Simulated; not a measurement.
# One crystal, many levels of theory: MoSTe/WSe2 (heterobilayer)

What gap does each level of theory give for MoSTe/WSe2 (heterobilayer), and in what time?

Main program and level: unnamed code; density functionals, hybrids and G0W0, plane waves, PAW.

This is a report of a sequence of runs, with most program output left out.

In doubt: masses and optical values from hybrid runs of this build are listed as unsure, which bears on the screening that GW takes from such a start.

### 1. The starting structure

The cell holds 6 atoms: 1 Mo, 1 S, 1 Te, 1 W and 2 Se. Cell: a = 3.270 Å, b = 3.270 Å, c = 43.900 Å, α = 90.0°, β = 90.0°, γ = 120.0°. Regions: layer 1 (MoSTe), 3 atoms (1 Mo, 1 S and 1 Te); layer 2 (WSe2), 3 atoms (1 W and 2 Se). Vacuum lies along c.

The structure was relaxed with LDA. The runs that relaxed it are not among those shown. Spin-orbit coupling is left out unless a step names it. The Coulomb interaction is cut off across the vacuum.

The logs state that the PAW files were generated under PBE.

### 2. LDA on the 6×6×1 mesh

Levels along a band path and on the mesh show where this functional puts the band edges.

This step: DFT, LDA, plane waves, PAW; PAW set soft_1.

input.yaml

```yaml
crystal:
  lattice:
    - [3.2699375088, 0.0, 0.0]
    - [-1.6349687544, 2.8318489514, 0.0]
    - [0.0, 0.0, 43.9]
  atoms:
    - { symbol: Mo, position: [0.3333333333, 0.6666666667, 0.4252716979] }
    - { symbol: S, position: [0.6666666667, 0.3333333333, 0.4587684496] }
    - { symbol: Te, position: [0.6666666667, 0.3333333333, 0.3820193645] }
    - { symbol: W, position: [0.3333333333, 0.6666666667, 0.5802566344] }
    - { symbol: Se, position: [0.6666666667, 0.3333333333, 0.6179806355] }
    - { symbol: Se, position: [0.6666666667, 0.3333333333, 0.5424988879] }
  periodic: [true, true, false]
kpoints:
  mp_grid: { grid: [6, 6, 1] }
  band_path:
    path:
      - [0, 0, 0]
      - [0.5, 0, 0]
      - [0.3333333333333, 0.3333333333333, 0]
      - [0, 0, 0]
    npoints: 10
hamiltonian:
  xc: lda
  pseudopotentials: { kind: paw, paw: { folder: soft_1 }, xc_functional: pbe }
scf:
  occupations: { method: fermi_dirac, width: 0.02 }
  n_extra_bands: 6
output:
  eigenvalues: true
  write_density: true
  write_potential: true
  elf: true
  volumetric_format: npy
```

Command:

```bash
$ dft run input.yaml --threads 4 --pin off --max-ram 17510MiB --backend cpu --events-out ev --progress --plain --runs-dir out
```

Run time: 11 s. Hardware: 4 threads of Arm Neoverse V2, shared host; peak memory 0.98 GiB; 44 s of CPU time.

This step gave:

```yaml
filled_bands: 41
gap: 0.5433 eV
valence_top_at: K
conduction_bottom_at: k = (0.200, 0.200, 0.000)
least_direct_gap: 0.6771 eV
cell_height: 43.90 Å
thickness_between_outer_atoms: 10.36 Å
ionisation_potential_top_face: 5.382 eV
electron_affinity_top_face: 4.839 eV
```

Over mesh and path the gap is 0.543 eV, from k = (0.333, 0.333, 0.000) to k = (0.200, 0.200, 0.000). The least direct gap found is 0.677 eV, at k = (0.333, 0.333, 0.000). The program's warnings for this run: xc potential rough in thin density.

### 3. LDA+SOC on the 6×6×1 mesh

This run has two-component orbitals with spin-orbit coupling.

This step: DFT, LDA with spin-orbit coupling, plane waves, PAW; PAW set soft_1.

input.yaml, the sections that differ from step 2:

```yaml
kpoints:
  mp_grid: { grid: [6, 6, 1] }
  band_path:
    path:
      - [0.0, 0.0, 0.0]
      - [0.5, 0.0, 0.0]
      - [0.3333333333, 0.3333333333, 0.0]
      - [0.2, 0.2, 0.0]
    npoints: 1
hamiltonian:
  xc: lda
  pseudopotentials: { kind: paw_fr, paw: { folder: soft_1 }, xc_functional: pbe }
scf:
  occupations: { method: fermi_dirac, width: 0.02 }
  n_extra_bands: 12
magnetization:
  noncollinear: true
  spin_orbit: true
# crystal, output: as in step 2
```

Run time: 47 s. Hardware: 4 threads; peak memory 2.9 GiB; 3.1 min of CPU time.

Numbers from this step:

```
gap                             : 0.2937 eV
valence top at                  : K
conduction bottom at            : k = (0.200, 0.200, 0.000)
least direct gap                : 0.4195 eV
cell height                     : 43.90 Å
thickness between outer atoms   : 10.36 Å
ionisation potential (top face) : 5.133 eV
electron affinity (top face)    : 4.840 eV
```

Over mesh and listed points the gap is 0.294 eV, from k = (0.333, 0.333, 0.000) to k = (0.200, 0.200, 0.000). The least direct gap found is 0.419 eV, at k = (0.333, 0.333, 0.000). LDA+SOC against LDA: 0.294 − 0.543 = −0.249 eV, with the same mesh, set of files (read in its fully relativistic form for the spin-orbit run) and cutoff, and both edges at the same k points. The spin-orbit run sees mesh and listed points alone, so its gap is an upper bound: the coupling can move an edge off these points, the more so as this crystal has no centre of inversion, and the change over the zone, its sign included where it is small, is not known. The program's warnings for this run: xc potential rough in thin density.

### 4. HSE06 on the 6×6×1 mesh

HSE06 mixes in a quarter of exact exchange at short range.

This step: DFT, HSE06, plane waves, PAW; PAW set soft_1.

input.yaml, the sections that differ from step 3:

```yaml
hamiltonian:
  xc: hse06
  pseudopotentials: { kind: paw, paw: { folder: soft_1 } }
scf:
  occupations: { method: fixed }
  n_extra_bands: 6
output:
  eigenvalues: true
# crystal, kpoints: as in step 3
# magnetization: removed
```

Run time: 2.3 min. Hardware: 4 threads; peak memory 7.9 GiB.

Numbers from this step:

```yaml
gap: 0.8655 eV
valence_top_at: K
conduction_bottom_at: k = (0.200, 0.200, 0.000)
least_direct_gap: 1.013 eV
ionisation_potential_top_face: 5.481 eV
electron_affinity_top_face: 4.616 eV
exact_exchange_fraction: 0.25
```

Over mesh and listed points the gap is 0.865 eV, from k = (0.333, 0.333, 0.000) to k = (0.200, 0.200, 0.000). The least direct gap found is 1.013 eV, at k = (0.333, 0.333, 0.000). On the 6×6×1 mesh alone the same run gives 0.930 eV, so that mesh misses an edge of HSE06: 0.930 − 0.865 = +0.065 eV. HSE06 against LDA: 0.865 − 0.543 = +0.322 eV, with the same mesh, files and cutoff, and both edges at the same k points. The program's warnings for this run: metallic iterate.

### 5. G0W0@LDA, 6×6×1 mesh, 599 empty bands, screening to 75 eV, PAW set soft_1 files

G0W0 replaces the xc potential by a self-energy built once from the orbitals of the start. Levels are corrected in the window of bands that the input names, at points of the mesh.

This step: G0W0 on LDA, plane waves, PAW; PAW set soft_1.

input.yaml: that of step 4 with these lines changed.

```diff
@@ -15,16 +15,13 @@
   mp_grid: { grid: [6, 6, 1] }
-  band_path:
-    path:
-      - [0.0, 0.0, 0.0]
-      - [0.5, 0.0, 0.0]
-      - [0.3333333333, 0.3333333333, 0.0]
-      - [0.2, 0.2, 0.0]
-    npoints: 1
 hamiltonian:
-  xc: hse06
-  pseudopotentials: { kind: paw, paw: { folder: soft_1 } }
+  xc: lda
+  pseudopotentials: { kind: paw, paw: { folder: soft_1 }, xc_functional: pbe }
 scf:
   occupations: { method: fixed }
-  n_extra_bands: 6
-output:
-  eigenvalues: true
+  convergence: { dr2_threshold: 1.0e-10 }
+gw:
+  n_empty_bands: 599
+  ecut_chi: 75.0
+  qp_bands: [v2, c2]
+  qp_kpoints: band_edges
+  screening: { model: contour_deformation }
```

It took 11 min on 4 threads; peak memory 7.4 GiB.

This step gave:

```yaml
bands_summed: 640
plane_waves_in_the_screening_matrix: 565
g0w0_gap_over_the_corrected_points: 1.139 eV
k_of_the_valence_top: 0.3333, 0.3333, 0
k_of_the_conduction_bottom: 0.1667, 0.1667, 0
starting_gap_on_the_mesh: 0.5873 eV
z_at_the_valence_top: 0.7368
z_at_the_conduction_bottom: 0.7322
least_direct_g0w0_gap_over_the_corrected_points: 1.339 eV
```

Over all 7 irreducible mesh points the G0W0 gap is 1.139 eV, from k = (0.333, 0.333, 0.000) to k = (0.167, 0.167, 0.000). The LDA gap of this run on the mesh is 0.587 eV. The two states that bound the G0W0 gap lie that far apart at the start, so the correction of the gap is 1.139 − 0.587 = +0.552 eV. The program's warnings for this run: metallic iterate.

### 6. G0W0@HSE06, 6×6×1 mesh, 278 empty bands, screening to 45 eV, PAW set soft_1 files

This step: G0W0 on HSE06, plane waves, PAW; PAW set soft_1.

input.yaml: that of step 5 with these lines changed.

```diff
@@ -16,10 +16,9 @@
 hamiltonian:
-  xc: lda
-  pseudopotentials: { kind: paw, paw: { folder: soft_1 }, xc_functional: pbe }
+  xc: hse06
+  pseudopotentials: { kind: paw, paw: { folder: soft_1 } }
 scf:
   occupations: { method: fixed }
-  convergence: { dr2_threshold: 1.0e-10 }
 gw:
-  n_empty_bands: 599
-  ecut_chi: 75.0
+  n_empty_bands: 278
+  ecut_chi: 45
   qp_bands: [v2, c2]
```

Elapsed: 9 min, on 4 threads; peak memory 8 GiB.

Numbers from this step:

```
bands summed                                    : 319
plane waves in the screening matrix             : 271
G0W0 gap over the corrected points              : 1.264 eV
k of the valence top                            : 0.3333, 0.3333, 0
k of the conduction bottom                      : 0.1667, 0.1667, 0
starting gap on the mesh                        : 0.9297 eV
Z at the valence top                            : 0.7709
Z at the conduction bottom                      : 0.7667
least direct G0W0 gap over the corrected points : 1.463 eV
```

Over all 7 irreducible mesh points the G0W0 gap is 1.264 eV, from k = (0.333, 0.333, 0.000) to k = (0.167, 0.167, 0.000). The HSE06 gap of this run on the mesh is 0.930 eV. The two states that bound the G0W0 gap lie that far apart at the start, so the correction of the gap is 1.264 − 0.930 = +0.334 eV. G0W0@HSE06 against G0W0@LDA with 640 bands: 1.264 − 1.139 = +0.125 eV. The runs also differ in empty bands (599 and 278) and screening cutoff (eV) (75.0 and 45), so how much of this comes from the start alone is not known. The program's warnings for this run: metallic iterate.

### 7. The ladder

Each gap is the least one over the points named; times are wall times on shared hosts, not benchmarks. A G0W0 time includes the run's own self-consistent start. Runs with listed points see these and the mesh alone, so an edge that moves elsewhere is missed. Rows marked * are further runs, not shown as steps, whose inputs differ from the G0W0 step on the same start in the columns given; solver thresholds can differ too.

| level | mesh | files, cutoff | bands summed, screening | points | gap (eV) | valence top | conduction bottom | least direct gap (eV) | time |
| --- | --- | --- | --- | --- | --- | --- | --- | --- | --- |
| LDA | 6×6×1 | soft_1 PAW, 420 eV | - | mesh and path | 0.543 | (0.333, 0.333, 0.000) | (0.200, 0.200, 0.000) | 0.677 | 11 s |
| LDA+SOC | 6×6×1 | soft_1 PAW, 420 eV | - | mesh and listed points | 0.294 | (0.333, 0.333, 0.000) | (0.200, 0.200, 0.000) | 0.419 | 47 s |
| HSE06 | 6×6×1 | soft_1 PAW, 420 eV | - | mesh and listed points | 0.865 | (0.333, 0.333, 0.000) | (0.200, 0.200, 0.000) | 1.013 | 2.3 min |
| G0W0@LDA* | 6×6×1 | soft_1 PAW, 420 eV | 283, 41 eV | all 7 irreducible mesh points | 1.120 | (0.333, 0.333, 0.000) | (0.167, 0.167, 0.000) | 1.351 | 1.8 min |
| G0W0@LDA | 6×6×1 | soft_1 PAW, 420 eV | 640, 75 eV | all 7 irreducible mesh points | 1.139 | (0.333, 0.333, 0.000) | (0.167, 0.167, 0.000) | 1.339 | 11 min |
| G0W0@HSE06 | 6×6×1 | soft_1 PAW, 420 eV | 319, 45 eV | all 7 irreducible mesh points | 1.264 | (0.333, 0.333, 0.000) | (0.167, 0.167, 0.000) | 1.463 | 9 min |

### 8. Outcome

| Quantity | Value |
| --- | --- |
| LDA, over mesh and path | 0.543 eV |
| LDA+SOC, over mesh and listed points | 0.294 eV |
| HSE06, over mesh and listed points | 0.865 eV |
| G0W0@LDA (640 bands, 6×6×1), over all 7 irreducible mesh points | 1.139 eV |
| G0W0@HSE06, over all 7 irreducible mesh points | 1.264 eV |
| known limits | finite bands, screening cutoff and k mesh; no spin-orbit coupling in G0W0 |

What this shows: The rows run from 0.294 eV (LDA+SOC) to 1.264 eV (G0W0@HSE06). They differ in bands and screening cutoff of G0W0 and the points over which the gap was sought as well as in level, so only pairs that share these are like for like. LDA+SOC against LDA: 0.294 − 0.543 = −0.249 eV, with the same mesh, set of files (read in its fully relativistic form for the spin-orbit run) and cutoff, and both edges at the same k points. The spin-orbit run sees mesh and listed points alone, so its gap is an upper bound: the coupling can move an edge off these points, the more so as this crystal has no centre of inversion, and the change over the zone, its sign included where it is small, is not known. HSE06 against LDA: 0.865 − 0.543 = +0.322 eV, with the same mesh, files and cutoff, and both edges at the same k points. G0W0@LDA (640 bands, 6×6×1) moves the gap of its own start on the mesh by 1.139 − 0.587 = +0.552 eV, between the same two levels. Over mesh and path, LDA puts the conduction bottom at k = (0.200, 0.200, 0.000), where no G0W0 correction was computed. The G0W0 gap over the whole zone is therefore not known from this run; at its settings it can only be equal to or under the 1.139 eV found, and no correction is carried over from another point. For the start itself the gap is 0.543 eV over mesh and path and 0.587 eV on the mesh of the G0W0 run. G0W0@HSE06 moves the gap of its own start on the mesh by 1.264 − 0.930 = +0.334 eV, between the same two levels. Over mesh and listed points, HSE06 puts the conduction bottom at k = (0.200, 0.200, 0.000), where no G0W0 correction was computed. The G0W0 gap over the whole zone is therefore not known from this run; at its settings it can only be equal to or under the 1.264 eV found, and no correction is carried over from another point. For the start itself the gap is 0.865 eV over mesh and listed points and 0.930 eV on the mesh of the G0W0 run. What spin-orbit coupling does to the G0W0 levels was not computed, so no sum with the G0W0 gap is formed. For G0W0@LDA: from 283 bands and 41 eV to 640 bands and 75 eV the gap moves by 1.139 − 1.120 = +0.019 eV; bands and screening cutoff rise together, so their parts are not told apart. Two runs can't test a law of convergence, so the limit is not known. The other G0W0 rows are shown at one basis each (319 bands), so their distance from the limit is not known here. For G0W0@LDA (640 bands, 6×6×1): the program's warnings for this run: metallic iterate. For G0W0@HSE06: the program's warnings for this run: metallic iterate. For the further run with 283 bands on the 6×6×1 mesh, the program warns: metallic iterate. The G0W0 runs are scalar-relativistic. No pair of G0W0 runs that differ in the mesh alone is shown (6×6×1 is a supercell whose nearest images lie 20 Å apart), so the error from the mesh is not known here. G0W0 is shown with one set of atomic data (soft_1 PAW), so the error from the files is not known here.

[Paths, hosts, dates, memory and timing lines, banners, echoed tables and standing remarks are left out of the program output.]

[Logs are printed without paths, hosts, clocks, repeated set-up lines and the standing remarks that a program may print on its own settings, such as how far it seeks lower states.]

[Runs of the session that timed out or met a known fault of the program may be left out.]

[Cells called generated may have been cut or substituted from an entry of the Crystallography Open Database or the Materials Project.]

[Hosts, paths, dates, database ids (printed as entryN), source tags and the programs' standing remarks are cut or masked in the printed files.]
